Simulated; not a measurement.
# Lattice dynamics of PbF2 (model cell, started as rutile), part 2 of 3

How does PbF2 (model cell, started as rutile) vibrate, and is this structure a minimum?

DFT PBEsol, scalar-relativistic, plane waves, PAW.

So far: The starting structure; Relaxation. The relaxed cell has a = 5.598, c = 3.886 Å (conventional setting).

The structure was built from a prototype and need not be the compound's stable phase.

### 3. Tight relaxation

Phonons need a cell at rest on their own settings, so the relaxation is repeated with tight tolerances on forces and stress, using the mesh and the filling of the phonon run that follows.

File input.yaml:

```yaml
crystal:
  lattice:
    - [5.5979293845, 0.0, 0.0]
    - [0.0, 5.5979293845, 0.0]
    - [0.0, 0.0, 3.886267556]
  atoms:
    - { symbol: Pb, position: [0.0, 0.0, 0.0] }
    - { symbol: Pb, position: [0.5, 0.5, 0.5] }
    - { symbol: F, position: [0.3076833596, 0.3076833596, 0.0] }
    - { symbol: F, position: [0.6923166404, 0.6923166404, 0.0] }
    - { symbol: F, position: [0.8076833596, 0.1923166404, 0.5] }
    - { symbol: F, position: [0.1923166404, 0.8076833596, 0.5] }
kpoints:
  mp_grid: { grid: [4, 4, 6] }
hamiltonian:
  xc: pbesol
scf:
  occupations: { method: fixed }
output:
  forces: true
  stress: true
  eigenvalues: true
relax:
  adjacent_minimum: "off"
  f_tol: 0.001
  max_steps: 60
  cell: { stress_tol: 0.01 }
```

Launch:

```
dft run input.yaml --threads 8 --pin off --max-ram 14336MiB --backend cpu --events-out ev --progress --plain --runs-dir out
```

Numbers of over 12 decimals in the logs are rounded to 6 here.

Log:

```text
[...]
Crystal: 6 atoms, lattice volume = 121.783 Å³
Basis set: ecut = 420 eV, 2401 PW (Γ), exchange–correlation on 80×80×54 points (8 copies of the dense FFT grid, shifted against one another)
Bands: 34, of which v1, the nominal top of the filled ones, is band 28 counted from 1 (27 counted from 0)
Symmetry: 16 space group operations
[...]
k-points: 24 of 96
[...]
cell:  # Å, volume = 121.7368 Å³
    - [5.595579, 0, 0.0]
    - [0, 5.595579, 0.0]
    - [0.0, 0.0, 3.888050]
  atoms:
    - { symbol: Pb, position: [0, 0, 0.0] }
    - { symbol: Pb, position: [0.5, 0.5, 0.5] }
    - { symbol: F, position: [0.307731, 0.307731, 0.0] }
    - { symbol: F, position: [0.692269, 0.692269, 0.0] }
    - { symbol: F, position: [0.807731, 0.192269, 0.5] }
    - { symbol: F, position: [0.192269, 0.807731, 0.5] }
[key lines of the parts left out:]
SCF converged after 6 iterations
Free energy (F): -26714.030824 eV
Fermi energy:    3.753023 eV
P = ⅓ Tr σ = -0.0037 GPa (-0.037 kbar)
```

Wall time 3.5 s (8 threads of Arm Neoverse V2, shared host); peak memory 0.55 GiB.

Little changed from the start: no atom moved by 0.005 Å and no cell edge by 0.1 %.

This step gave:

```
pressure        : -0.003684 GPa
volume per atom : 20.29 Å³
```

The largest force component left is 0.046 meV/Å and the pressure is -0.004 GPa, within the tolerances set. The cell now holds 20.29 Å³/atom.

### 4. Zone-centre response

The zone centre comes first: it holds the modes that light can see, as far as symmetry allows. The response to a homogeneous field gives the Born charges and the dielectric tensor, and its change with displacement the Raman tensors.

File input.yaml:

```yaml
crystal:
  lattice:
    - [5.5955789177, 0.0, 0.0]
    - [0.0, 5.5955789177, 0.0]
    - [0.0, 0.0, 3.8880504769]
  atoms:
    - { symbol: Pb, position: [0.0, 0.0, 0.0] }
    - { symbol: Pb, position: [0.5, 0.5, 0.5] }
    - { symbol: F, position: [0.307730761, 0.307730761, 0.0] }
    - { symbol: F, position: [0.692269239, 0.692269239, 0.0] }
    - { symbol: F, position: [0.807730761, 0.192269239, 0.5] }
    - { symbol: F, position: [0.192269239, 0.807730761, 0.5] }
kpoints:
  mp_grid: { grid: [4, 4, 6] }
hamiltonian:
  xc: pbesol
scf:
  occupations: { method: fixed }
output:
  eigenvalues: true
phonons:
  method: dfpt
  dielectric: true
  rigid_motions: translations
  raman: true
```

Log:

```text
[...]
Crystal: 6 atoms, lattice volume = 121.737 Å³
Basis set: ecut = 420 eV, 2401 PW (Γ), exchange–correlation on 80×80×60 points (8 copies of the dense FFT grid, shifted against one another)
Bands: 34, of which v1, the nominal top of the filled ones, is band 28 counted from 1 (27 counted from 0)
Symmetry: 16 space group operations
k-points: 52 of 96 (irreducible under 1 space group operation, time reversal used)
[...]
SCF iter   1: F=—  HF=-26714.058258 eV  |F-HF|=—  |Δ(HF+E_count)|=         —  Δρ=1.19e-2  dr2=1.15e-1  ethr=1.77e-3  ⟨swp⟩=5.0  Hψ=6180  notcnv=0  defer=201
[...]
SCF iter   9: F=-26714.030824 eV  HF=-26714.030824 eV  |F-HF|=2.91e-11  |Δ(HF+E_count)|=  2.76e-10  Δρ=8.07e-8  dr2=1.15e-11  ethr=1.00e-12  ⟨swp⟩=12.4  Hψ=11297  notcnv=0
SCF 1 converged in 9 iterations: F = -26714.030824 eV  dr2 = 1.15e-11
[...]
DFPT response loops at Γ: preconditioner auto → none (the input reference at scf.mixing.eps_inf says where Resta's filter doesn't serve); β = 0.50; Broyden in place of MSR1
── the response to a field inside a basis, on 6×6×10 k-points: an SCF that follows is theirs, and a resumed run solves both again ──
Bands: 29, of which v1, the nominal top of the filled ones, is band 28 counted from 1 (27 counted from 0)
k-points: 30 of 360
[...]
Eigensolver: Dense (30 Hₖ)
SCF iter   1: F=—  HF=-26713.971320 eV  |F-HF|=—  |Δ(HF+E_count)|=         —  Δρ=4.88e-4  dr2=8.47e-5  ethr=1.00e-1
[...]
SCF iter   7: F=-26713.971326 eV  HF=-26713.971326 eV  |F-HF|=6.91e-11  |Δ(HF+E_count)|=  7.53e-10  Δρ=1.02e-7  dr2=1.99e-11  ethr=1.52e-12
SCF 1 converged in 7 iterations: F = -26713.971326 eV  dr2 = 1.99e-11
[...]
SCF converged after 9 iterations
Free energy (F): -26714.030824 eV
[...]
Internal energy: -26714.030824 eV  (E = F + TS)
E sigma→0 (E₀):  -26714.030824 eV
Fermi energy:    3.753021 eV
[...]
--- Band table (eV; the first three rows and the last of 52) ---
  k-point 0: bands = [... 24 lower, 1.3158, 1.3158, 1.5627, 3.7050, 7.5030, 7.5030, 10.6994, 10.6994, ... 2 higher]
  k-point 1: bands = [... 24 lower, 1.3176, 1.4818, 1.5106, 3.7530, 7.9725, 7.9725, 9.8319, 10.6956, ... 2 higher]
  k-point 2: bands = [... 24 lower, 1.2741, 1.3666, 2.4597, 3.7042, 8.9481, 9.0046, 9.0046, 9.6719, ... 2 higher]
  k-point 51: bands = [... 24 lower, 1.3500, 1.3500, 2.9253, 2.9253, 9.1266, 9.1266, 9.3628, 9.3628, ... 2 higher]
--- Phonons (Γ-DFPT): 4 representative perturbations + reference, on 52 of 96 k-points (Σ response iterations 13) ---
  k mesh reduced under 1 symmetry operation, with k and −k counted as one. Each operation leaves every solved perturbation unchanged. A smaller set is not considered because the run solves the response to a homogeneous field
  ASR residual: 2.166e-5 → 0.000e0 eV/Å²; symmetrization residual: 1.027e-5 eV/Å²
  ASR residual per site (eV/Å²): 1.84e-5 1.84e-5 2.17e-5 2.17e-5 2.17e-5 2.17e-5
  Γ frequencies (cm⁻¹): 0.00 0.00 0.00 39.56 45.44 45.44 48.08 72.72 114.17 114.17 115.03 151.61 161.06 161.06 221.76 221.76 292.60 371.31
  ε∞ (high-frequency dielectric tensor):
        3.070770     0.000000     0.000000
        0.000000     3.070770     0.000000
        0.000000     0.000000     3.279504
  ε⁰ (static dielectric tensor: ions relaxed, cell fixed):
       15.514541    -0.000000    -0.000000
       -0.000000    15.514541     0.000000
       -0.000000     0.000000    27.772967
  ε⁰ − ε∞ (ionic part):
       12.443772    -0.000000    -0.000000
       -0.000000    12.443772     0.000000
       -0.000000     0.000000    24.493463
  softest optical mode at Γ: 39.56 cm⁻¹; the repairs (sum rule, projections) moved no ω² at Γ by more than (1.76 cm⁻¹)²
  Born effective charges Z* (e; rows j = field, columns β = displacement):
    site 0:
         2.88929    0.46334    0.00000
         0.46334    2.88929    0.00000
         0.00000    0.00000    3.58772
    site 1:
         2.88929   -0.46334    0.00000
        -0.46334    2.88929    0.00000
         0.00000    0.00000    3.58772
    site 2:
        -1.44464   -0.98618    0.00000
        -0.98618   -1.44464    0.00000
         0.00000    0.00000   -1.79386
    site 3:
        -1.44464   -0.98618    0.00000
        -0.98618   -1.44464    0.00000
         0.00000    0.00000   -1.79386
    site 4:
        -1.44464    0.98618    0.00000
         0.98618   -1.44464    0.00000
         0.00000    0.00000   -1.79386
    site 5:
        -1.44464    0.98618    0.00000
         0.98618   -1.44464    0.00000
         0.00000    0.00000   -1.79386
  Z* charge neutrality: 1.805e-3 e pre-enforcement
  solved inside a basis spanned on kpoints, on 6×6×10 k-points: ε∞ is read to err by 7.1e-3, Z* by 1.5e-2 e (field_mesh: kpoints solves on kpoints); Z* is corrected for what the basis lacks
  Raman tensors (in the event stream and the table raman_tensors.tsv): an entry may err by 6.7e-3 Å², one of the second-order susceptibility by 1.1e-18 pm/V (basis, points and sum rule); their sum over the sites missed zero by 8.882e-16 Å² ahead of its enforcement
  optical modes at Γ without the LO–TO term, one row a degenerate level:
      ω (cm⁻¹)  modes    IR ((D/Å)²/amu)  static Raman (Å⁴/amu)  depolarisation
         39.56      1             0.0000                 0.0090           0.750
         45.44      2             0.1517                 0.0000               —
         48.08      1             0.0000                 0.0000               —
         72.72      1             0.0000                 0.0000               —
        114.17      2             1.5730                 0.0000               —
        115.03      1            18.4972                 0.0000               —
        151.61      1             0.0000                 0.0000               —
        161.06      2            31.8119                 0.0000               —
        221.76      2             0.0000                39.9585           0.750
        292.60      1             0.0000                32.7638           0.318
        371.31      1             0.0000                13.9137           0.750
  optical modes at Γ + LO–TO along q̂ = [1.0000, 0.0000, 0.0000]:
      ω (cm⁻¹)  modes    IR ((D/Å)²/amu)  static Raman (Å⁴/amu)  depolarisation
         39.56      1             0.0000                 0.0090           0.750
         45.44      1             0.0759                 0.0000               —
         46.35      1             0.0028                 0.0000               —
         48.08      1             0.0000                 0.0000               —
         72.72      1             0.0000                 0.0000               —
        114.17      1             0.7865                 0.0000               —
        115.03      1            18.4972                 0.0000               —
        116.52      1             0.0110                 0.0000               —
        151.61      1             0.0000                 0.0000               —
        161.06      1            15.9059                 0.0000               —
        221.76      2             0.0000                39.9585           0.750
        292.60      1             0.0000                32.7638           0.318
        347.83      1            16.7545                 0.0000               —
        371.31      1             0.0000                13.9137           0.750
  optical modes at Γ + LO–TO along q̂ = [0.0000, 1.0000, 0.0000]:
      ω (cm⁻¹)  modes    IR ((D/Å)²/amu)  static Raman (Å⁴/amu)  depolarisation
         39.56      1             0.0000                 0.0090           0.750
         45.44      1             0.0759                 0.0000               —
         46.35      1             0.0028                 0.0000               —
         48.08      1             0.0000                 0.0000               —
         72.72      1             0.0000                 0.0000               —
        114.17      1             0.7865                 0.0000               —
        115.03      1            18.4972                 0.0000               —
        116.52      1             0.0110                 0.0000               —
        151.61      1             0.0000                 0.0000               —
        161.06      1            15.9059                 0.0000               —
        221.76      2             0.0000                39.9585           0.750
        292.60      1             0.0000                32.7638           0.318
        347.83      1            16.7545                 0.0000               —
        371.31      1             0.0000                13.9137           0.750
  optical modes at Γ + LO–TO along q̂ = [0.0000, 0.0000, 1.0000]:
      ω (cm⁻¹)  modes    IR ((D/Å)²/amu)  static Raman (Å⁴/amu)  depolarisation
         39.56      1             0.0000                 0.0090           0.750
         45.44      2             0.1517                 0.0000               —
         48.08      1             0.0000                 0.0000               —
         72.72      1             0.0000                 0.0000               —
        114.17      2             1.5730                 0.0000               —
        151.61      1             0.0000                 0.0000               —
        161.06      2            31.8119                 0.0000               —
        221.76      2             0.0000                39.9585           0.750
        292.60      1             0.0000                32.7638           0.318
        334.74      1            18.4972                 0.0000               —
        371.31      1             0.0000                13.9137           0.750
```

Run time: 2.1 min. Hardware: 8 threads; peak memory 2.9 GiB; 16 min of CPU time.

This step gave:

```
sum-rule residual before enforcement                    : 2.17e-5 eV/Å²
miss of the charge sum rule                             : 0.001805 e
estimated error of the dielectric tensor                : 0.007076
estimated error of the Born charges                     : 0.01511 e
point group                                             : 4/mmm
highest optical mode at the zone centre (no LO-TO term) : 371.3 cm⁻¹
lowest optical zone-centre mode                         : 39.56 cm⁻¹
mean high-frequency dielectric constant                 : 3.140
largest Born charge (third of the trace)                : 3.122 e
mean static dielectric constant                         : 19.60
top of the zone-centre spectrum with the field          : 371.3 cm⁻¹
```

Without the LO-TO term. Patterns of degenerate modes are one choice out of their space. Modes at Γ, with each element's share of the kinetic energy:

```tsv
mode	frequency (cm⁻¹)	symmetry	Pb %	F %
1	0.0	acoustic	84	16
2	0.0	acoustic	85	15
3	0.0	acoustic	85	15
4	39.6	B1g	0	100
5	45.4	Eu	17	83
6	45.4	Eu	17	83
7	48.1	B1u	97	3
8	72.7	B1u	3	97
9	114.2	Eu	85	15
10	114.2	Eu	85	15
11	115.0	A2u	16	84
12	151.6	A2g	0	100
13	161.1	Eu	14	86
14	161.1	Eu	14	86
15	221.8	Eg	0	100
16	221.8	Eg	0	100
17	292.6	A1g	0	100
18	371.3	B2g	0	100
```

Displacements in mode 4 (39.6 cm⁻¹), the largest set to 1:
```
Pb1  0.00  0.00  0.00
Pb2  0.00  0.00  0.00
F3  -1.00  1.00  0.00
F4   1.00 -1.00  0.00
F5  -1.00 -1.00  0.00
F6   1.00  1.00  0.00
```

Displacements in mode 18 (371.3 cm⁻¹), the largest set to 1:
```
Pb1  0.00  0.00  0.00
Pb2  0.00  0.00  0.00
F3   1.00  1.00  0.00
F4  -1.00 -1.00  0.00
F5  -1.00  1.00  0.00
F6   1.00 -1.00  0.00
```

Optical modes at the zone centre, without and with the macroscopic field of the longitudinal modes; each column is sorted by frequency, so a row need not hold one and the same mode. Modes with and without the field, by row:

```tsv
rank among optical modes	no field (cm⁻¹)	q along (1, 0, 0) (cm⁻¹)	q along (0, 0, 1) (cm⁻¹)
1	39.6	39.6	39.6
2	45.4	45.4	45.4
3	45.4	46.4	45.4
4	48.1	48.1	48.1
5	72.7	72.7	72.7
6	114.2	114.2	114.2
7	114.2	115	114.2
8	115	116.5	151.6
9	151.6	151.6	161.1
10	161.1	161.1	161.1
11	161.1	221.8	221.8
12	221.8	221.8	221.8
13	221.8	292.6	292.6
14	292.6	347.8	334.7
15	371.3	371.3	371.3
```

Born charge (rows field, columns displacement) (e), principal values of the symmetric part by kind of site:

```tsv
atom	atoms with these values	low	middle	high	mean
Pb1	2	2.43	3.35	3.59	3.12
F3	4	-2.43	-1.79	-0.46	-1.56
```

In full for F3:

```
-1.44 -0.99  0.00
-0.99 -1.44  0.00
 0.00  0.00 -1.79
```

High-frequency dielectric tensor:

```
3.07 0.00 0.00
0.00 3.07 0.00
0.00 0.00 3.28
```

Static dielectric tensor (ions relaxed, fixed cell):

```
15.51  0.00  0.00
 0.00 15.51  0.00
 0.00  0.00 27.77
```

Transverse modes. Infrared lines, with heights relative to the strongest:

```tsv
position (cm⁻¹)	relative intensity
40	0.0
45	0.5
48	0.0
73	0.0
114	4.9
115	58
152	0.0
161	100
222	0.0
293	0.0
371	0.0
```

Activity x (w_L - w)^4 (n + 1)/w, 532 nm, 300 K; modes without the macroscopic field alone. Lines of the Raman spectrum (strongest = 100):

```tsv
position (cm⁻¹)	relative intensity
40	0.5
45	0.0
48	0.0
73	0.0
114	0.0
115	0.0
152	0.0
161	0.0
222	100
293	53
371	16
```

Before it was imposed, the acoustic sum rule was missed by 2.2e-5 eV/Å² and the charge sum rule by 0.0018 e. Small misses are needed for a sound result but don't prove that mesh and cutoff are converged. The lowest optical mode is real, 39.6 cm⁻¹.

(Continued in part 3 of 3.)

[Logs are printed without paths, hosts, clocks, repeated set-up lines and the standing remarks that a program may print on its own settings, such as how far it seeks lower states.]

[Hosts, paths, dates, database ids (printed as entryN), source tags and the programs' standing remarks are cut or masked in the printed files.]
